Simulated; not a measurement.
# 3-layer puckered GeSe (AA) in a perpendicular field, part 3 of 3

What dipole does a perpendicular field induce in the 3-layer puckered GeSe (AA), and does the gap follow? A positive field points along +c.

Plane-wave DFT, PBE-D3(BJ), built-in PAW.

So far, gap along the path (eV): step 3 (single point, field 0, start network) 0.842; step 5 (field -0.05 V/Å) 0.830; step 6 (field 0.1 V/Å) 0.811; step 7 (field -0.1 V/Å) 0.811; step 8 (field 0.2 V/Å) 0.767.

### Step 9. Atoms held, field -0.2 V/Å

File input.yaml:

```yaml
crystal:
  lattice:
    - [4.2552275017, 0.0, 0.0]
    - [0.0, 3.9432845083, 0.0]
    - [0.0, 0.0, 32.2361973968]
  atoms:
    - { symbol: Ge, position: [0.0466518348, 0.0, 0.2820529134] }
    - { symbol: Se, position: [0.4548566614, 0.5, 0.279189257] }
    - { symbol: Se, position: [0.9593498835, 0.0, 0.361392128] }
    - { symbol: Ge, position: [0.539943319, 0.5, 0.359265412] }
    - { symbol: Ge, position: [0.0442785788, 0.0, 0.460039849] }
    - { symbol: Se, position: [0.4549197226, 0.5, 0.4582233287] }
    - { symbol: Se, position: [0.9549197226, 0.0, 0.5417766713] }
    - { symbol: Ge, position: [0.5442785788, 0.5, 0.539960151] }
    - { symbol: Ge, position: [0.039943319, 0.0, 0.640734588] }
    - { symbol: Se, position: [0.4593498835, 0.5, 0.638607872] }
    - { symbol: Se, position: [0.9548566614, 0.0, 0.720810743] }
    - { symbol: Ge, position: [0.5466518348, 0.5, 0.7179470866] }
kpoints:
  mp_grid: { grid: [10, 12, 1] }
  band_path:
    path:
      - [0, 0, 0]
      - [0.5, 0, 0]
      - [0.5, 0.5, 0]
      - [0, 0, 0]
      - [0, 0.5, 0]
      - [0.5, 0.5, 0]
    npoints: 16
hamiltonian:
  xc: pbe
  dispersion: d3bj
scf:
  occupations: { method: fermi_dirac, width: 0.02585 }
  convergence: { dr2_threshold: 1.0e-10 }
efield:
  axis: 3
  dipole_correction: true
  ramp_position: 0.9659
  ramp_width: 0.0682
  amplitude: -0.2
output:
  write_potential: true
  write_density: true
  volumetric_format: npy
```

Started as:

```bash
> dft run input.yaml --threads 4 --pin off --max-ram 16384MiB --backend cpu --events-out ev --progress --plain --runs-dir out
```

Numbers of over 12 decimals in the logs are rounded to 6 here.

Log:

```text
[...]
Crystal: 12 atoms, lattice volume = 540.910 Å³
Basis set: ecut = 420 eV, 10585 PW (Γ)
Bands: 108, of which v1, the nominal top of the filled ones, is band 90 counted from 1 (89 counted from 0)
Symmetry: 2 space group operations
k-points: 42 of 120 (time reversal used)
[...]
k-point 0: bands = [... 86 lower, 0.3765, 0.8642, 1.4138, 1.5087, 3.6987, 4.0576, 4.7419, 4.9065, ... 14 higher]
  k-point 1: bands = [... 86 lower, 0.5612, 0.8432, 1.4116, 1.5362, 3.6504, 4.0658, 4.9312, 5.0607, ... 14 higher]
  k-point 2: bands = [... 86 lower, 0.8116, 0.9097, 1.3723, 1.6154, 3.5222, 4.1033, 4.9095, 5.0181, ... 14 higher]
  k-point 41: bands = [... 86 lower, 0.1979, 0.1996, 1.0523, 1.0832, 4.5094, 4.5482, 5.2754, 5.3055, ... 14 higher]
[key lines of the parts left out:]
SCF converged after 16 iterations
Free energy (F): -58590.664179 eV
Fermi energy:    2.661113 eV
Dipole field:    D = -0.099892 V/Å  (p = -0.298604 e·Å, saw-weighted, corrected)
```

Wall time 3.7 min (4 threads of Arm Neoverse V1, shared host); peak memory 3 GiB.

The dipole is -0.299 e·Å, and the gap 0.767 eV.

### Step 10. Atoms held, field 0.3 V/Å

input.yaml, as its differences from that of step 9:

```diff
@@ -38,5 +38,5 @@
   dipole_correction: true
-  ramp_position: 0.9659
-  ramp_width: 0.0682
-  amplitude: -0.2
+  ramp_position: 0.9636
+  ramp_width: 0.0727
+  amplitude: 0.3
 output:
```

Log:

```text
[...]
Crystal: 12 atoms, lattice volume = 540.910 Å³
Basis set: ecut = 420 eV, 10585 PW (Γ)
Bands: 108, of which v1, the nominal top of the filled ones, is band 90 counted from 1 (89 counted from 0)
Symmetry: 2 space group operations
k-points: 42 of 120 (time reversal used)
[...]
k-point 0: bands = [... 86 lower, 0.4002, 0.8567, 1.3960, 1.5291, 3.6785, 4.0603, 4.7289, 4.8895, ... 14 higher]
  k-point 1: bands = [... 86 lower, 0.5780, 0.8379, 1.3993, 1.5514, 3.6329, 4.0664, 4.9231, 5.0379, ... 14 higher]
  k-point 2: bands = [... 86 lower, 0.7868, 0.9317, 1.3697, 1.6220, 3.5096, 4.1006, 4.8812, 5.0304, ... 14 higher]
  k-point 41: bands = [... 86 lower, 0.1958, 0.1982, 1.0469, 1.0931, 4.4934, 4.5515, 5.2487, 5.2812, ... 14 higher]
[key lines of the parts left out:]
SCF converged after 17 iterations
Free energy (F): -58590.701510 eV
Fermi energy:    2.668398 eV
Dipole field:    D = 0.149882 V/Å  (p = 0.448035 e·Å, saw-weighted, corrected)
```

Elapsed: 3.8 min, on 4 threads; peak memory 3 GiB.

The dipole is 0.448 e·Å, and the gap 0.719 eV.

### Step 11. Single point, field -0.3 V/Å

input.yaml, as its differences from that of step 10:

```diff
@@ -40,3 +40,3 @@
   ramp_width: 0.0727
-  amplitude: 0.3
+  amplitude: -0.3
 output:
```

Log:

```text
[...]
Crystal: 12 atoms, lattice volume = 540.910 Å³
Basis set: ecut = 420 eV, 10585 PW (Γ)
Bands: 108, of which v1, the nominal top of the filled ones, is band 90 counted from 1 (89 counted from 0)
Symmetry: 2 space group operations
k-points: 42 of 120 (time reversal used)
[...]
k-point 0: bands = [... 86 lower, 0.3997, 0.8562, 1.3956, 1.5286, 3.6780, 4.0598, 4.7284, 4.8890, ... 14 higher]
  k-point 1: bands = [... 86 lower, 0.5775, 0.8374, 1.3988, 1.5509, 3.6324, 4.0659, 4.9226, 5.0374, ... 14 higher]
  k-point 2: bands = [... 86 lower, 0.7863, 0.9313, 1.3692, 1.6216, 3.5091, 4.1001, 4.8808, 5.0299, ... 14 higher]
  k-point 41: bands = [... 86 lower, 0.1953, 0.1977, 1.0465, 1.0926, 4.4929, 4.5510, 5.2482, 5.2808, ... 14 higher]
[key lines of the parts left out:]
SCF converged after 17 iterations
Free energy (F): -58590.701511 eV
Fermi energy:    2.667916 eV
Dipole field:    D = -0.149882 V/Å  (p = -0.448035 e·Å, saw-weighted, corrected)
```

Elapsed: 3.8 min, on 4 threads; peak memory 3 GiB; 15 min of CPU time.

The dipole is -0.448 e·Å, and the gap 0.719 eV.

### Step 12. Atoms held, field 0.4 V/Å

input.yaml, as its differences from that of step 11:

```diff
@@ -38,5 +38,5 @@
   dipole_correction: true
-  ramp_position: 0.9636
-  ramp_width: 0.0727
-  amplitude: -0.3
+  ramp_position: 0.9349
+  ramp_width: 0.1303
+  amplitude: 0.4
 output:
```

Log:

```text
[...]
Crystal: 12 atoms, lattice volume = 540.910 Å³
Basis set: ecut = 420 eV, 10585 PW (Γ)
Bands: 108, of which v1, the nominal top of the filled ones, is band 90 counted from 1 (89 counted from 0)
Symmetry: 2 space group operations
k-points: 42 of 120 (time reversal used)
[...]
k-point 0: bands = [... 86 lower, 0.4253, 0.8454, 1.3774, 1.5494, 3.6495, 4.0612, 4.7095, 4.8698, ... 14 higher]
  k-point 1: bands = [... 86 lower, 0.5959, 0.8299, 1.3848, 1.5678, 3.6076, 4.0648, 4.9077, 4.9963, ... 14 higher]
  k-point 2: bands = [... 86 lower, 0.7614, 0.9514, 1.3658, 1.6298, 3.4910, 4.0950, 4.8489, 5.0359, ... 14 higher]
  k-point 41: bands = [... 86 lower, 0.1921, 0.1951, 1.0417, 1.1028, 4.4740, 4.5511, 5.2212, 5.2554, ... 14 higher]
[key lines of the parts left out:]
SCF converged after 16 iterations
Free energy (F): -58590.753790 eV
Fermi energy:    2.672113 eV
Dipole field:    D = 0.199908 V/Å  (p = 0.597576 e·Å, saw-weighted, corrected)
```

It took 3.8 min on 4 threads; peak memory 3 GiB.

The dipole is 0.598 e·Å, and the gap 0.667 eV.

### Step 13. Atoms held, field -0.4 V/Å

input.yaml, as its differences from that of step 12:

```diff
@@ -40,3 +40,3 @@
   ramp_width: 0.1303
-  amplitude: 0.4
+  amplitude: -0.4
 output:
```

Log:

```text
[...]
Crystal: 12 atoms, lattice volume = 540.910 Å³
Basis set: ecut = 420 eV, 10585 PW (Γ)
Bands: 108, of which v1, the nominal top of the filled ones, is band 90 counted from 1 (89 counted from 0)
Symmetry: 2 space group operations
k-points: 42 of 120 (time reversal used)
[...]
k-point 0: bands = [... 86 lower, 0.4259, 0.8460, 1.3781, 1.5501, 3.6502, 4.0618, 4.7101, 4.8705, ... 14 higher]
  k-point 1: bands = [... 86 lower, 0.5966, 0.8306, 1.3855, 1.5684, 3.6083, 4.0655, 4.9083, 4.9968, ... 14 higher]
  k-point 2: bands = [... 86 lower, 0.7621, 0.9521, 1.3664, 1.6305, 3.4917, 4.0956, 4.8496, 5.0365, ... 14 higher]
  k-point 41: bands = [... 86 lower, 0.1928, 0.1957, 1.0423, 1.1034, 4.4747, 4.5518, 5.2218, 5.2561, ... 14 higher]
[key lines of the parts left out:]
SCF converged after 16 iterations
Free energy (F): -58590.753790 eV
Fermi energy:    2.672760 eV
Dipole field:    D = -0.199908 V/Å  (p = -0.597577 e·Å, saw-weighted, corrected)
```

Wall time 3.7 min (4 threads); peak memory 3 GiB; 15 min of CPU time.

The dipole is -0.598 e·Å, and the gap 0.667 eV.

### Step 14. Response, atoms held

This step: plane-wave DFT, PBE-D3(BJ), built-in PAW; response to a field along the normal, atoms held.

The dipoles give the slope, and the difference of two potentials shows where the field is screened.

This step gave:

```
equivalent conductor thickness p/(ε₀AE) : 16.10 Å
distance between the outer atoms        : 14.24 Å
```

Table of dipole of the cell by applied field:

```
applied field (V/Å)  dipole of the cell (e·Å)
             -0.400                    -0.598
             -0.300                    -0.448
             -0.200                    -0.299
             -0.100                    -0.149
             -0.050                   -0.0746
              0.000                   -9.9e-7
              0.050                    0.0746
              0.100                     0.149
              0.200                     0.299
              0.300                     0.448
              0.400                     0.598
```

Local field over the applied field, running mean. From the potentials at -0.05 and 0.05 V/Å; running mean over 2.8 Å. The local field over applied field by z:

z (Å), local field over applied field and a bar:
```
      4.5      0.997 ##############################
      5.0      0.992 ##############################
      5.5      0.979 #############################
      6.0      0.946 ############################
      6.5      0.870 ##########################
      7.0      0.735 ######################
      7.5      0.564 #################
      8.0      0.398 ############
      8.5      0.246 #######
      9.0      0.120 ###
      9.5      0.047 #
     10.0      0.030 
     10.5      0.027 
     11.0      0.024 
     11.5      0.043 #
     12.0      0.076 ##
     12.5      0.099 ##
     13.0      0.103 ##
     13.5      0.103 ##
     14.0      0.094 ##
     14.5      0.067 #
     15.0      0.037 
     15.5      0.022 
     16.0      0.023 
     16.5      0.022 
     17.0      0.027 
     17.5      0.052 #
     18.0      0.083 ##
     18.5      0.101 ##
     19.0      0.103 ##
     19.5      0.102 ##
     20.0      0.089 ##
     20.5      0.059 #
     21.0      0.030 
     21.5      0.024 
     22.0      0.029 
     22.5      0.034 
     23.0      0.077 ##
     23.5      0.182 #####
     24.0      0.325 #########
     24.5      0.484 ##############
     25.0      0.656 ###################
     25.5      0.814 ########################
     26.0      0.917 ###########################
     26.5      0.967 #############################
     27.0      0.988 ##############################
     27.5      0.996 ##############################
     28.0      0.999 ##############################
```

Electrons, planar mean, per unit field. Table of induced electron density by z:

```
z (Å)  induced electron density (e/Å³ per V/Å)
  4.5                                   9.1e-6
  5.0                                   2.7e-5
  5.5                                   7.9e-5
  6.0                                   2.2e-4
  6.5                                   5.8e-4
  7.0                                  0.00140
  7.5                                  0.00296
  8.0                                  0.00407
  8.5                                  0.00169
  9.0                                  -4.5e-4
  9.5                                   3.2e-5
 10.0                                   1.3e-4
 10.5                                  -1.2e-4
 11.0                                   1.2e-4
 11.5                                   3.6e-4
 12.0                                  -4.1e-4
 12.5                                 -0.00159
 13.0                                  -5.9e-4
 13.5                                   9.3e-4
 14.0                                  0.00147
 14.5                                   1.1e-4
 15.0                                  -2.3e-4
 15.5                                  -1.5e-4
 16.0                                  -3.5e-5
 16.5                                   1.0e-4
 17.0                                   2.0e-4
 17.5                                   2.4e-4
 18.0                                  -9.2e-4
 18.5                                 -0.00144
 19.0                                  -1.5e-4
 19.5                                  0.00130
 20.0                                  0.00121
 20.5                                  -2.3e-4
 21.0                                  -2.9e-4
 21.5                                   7.2e-5
 22.0                                   3.3e-5
 22.5                                  -2.2e-4
 23.0                                   3.3e-4
 23.5                                  -2.0e-4
 24.0                                 -0.00346
 24.5                                 -0.00373
 25.0                                 -0.00206
 25.5                                  -8.8e-4
 26.0                                  -3.5e-4
 26.5                                  -1.3e-4
 27.0                                  -4.5e-5
 27.5                                  -1.5e-5
 28.0                                  -5.1e-6
```

The smaller of the gaps on the path and on the k-mesh, counted as 0 under 0.03 eV. Table of gap by applied field:

```
applied field (V/Å)  gap (eV)
             -0.400     0.667
             -0.300     0.719
             -0.200     0.767
             -0.100     0.811
             -0.050     0.830
              0.000     0.842
              0.050     0.830
              0.100     0.811
              0.200     0.767
              0.300     0.719
              0.400     0.667
```

By hand: between -0.05 and 0.05 V/Å the dipole changes by 0.1493 e·Å, a slope of 1.493 e·Å²/V. A perfect conductor of thickness t has p = ε₀AEt, so t = 180.95 × 1.493 / 16.780 = 16.10 Å (e/ε₀ = 180.95 V·Å, A in Å²).

The induced dipole is that of a conductor 16.10 Å thick.

### Step 15. Results

| Item | Value |
| --- | --- |
| gap without field | 0.842 eV |
| ionisation energy, upper face | 4.59 eV |
| electron affinity, upper face | 3.74 eV |
| equivalent conductor thickness, atoms held | 16.1 Å |

The induced dipole equals that of a perfect conductor 16.10 Å thick, while the outer atoms lie 14.24 Å apart; an out-of-plane ε follows only once a thickness t is chosen, by 1 − 1/ε = 16.10 Å / t. The gap goes from 0.84 eV to 0.67 eV at -0.4 V/Å. With the field reversed the gap is 0.67 eV at 0.4 V/Å. Semilocal functionals give gaps that are too small, and excitons are not included. Spin-orbit coupling is left out.

[Logs are printed without paths, hosts, clocks, repeated set-up lines and the standing remarks that a program may print on its own settings, such as how far it seeks lower states.]

[Hosts, paths, dates, database ids (printed as entryN), source tags and the programs' standing remarks are cut or masked in the printed files.]

[Maps of the electrostatic potential energy from the program leave out the sawtooth potential of an applied field or a dipole correction, so their vacuum need not be flat; planar profiles and work functions include it.]
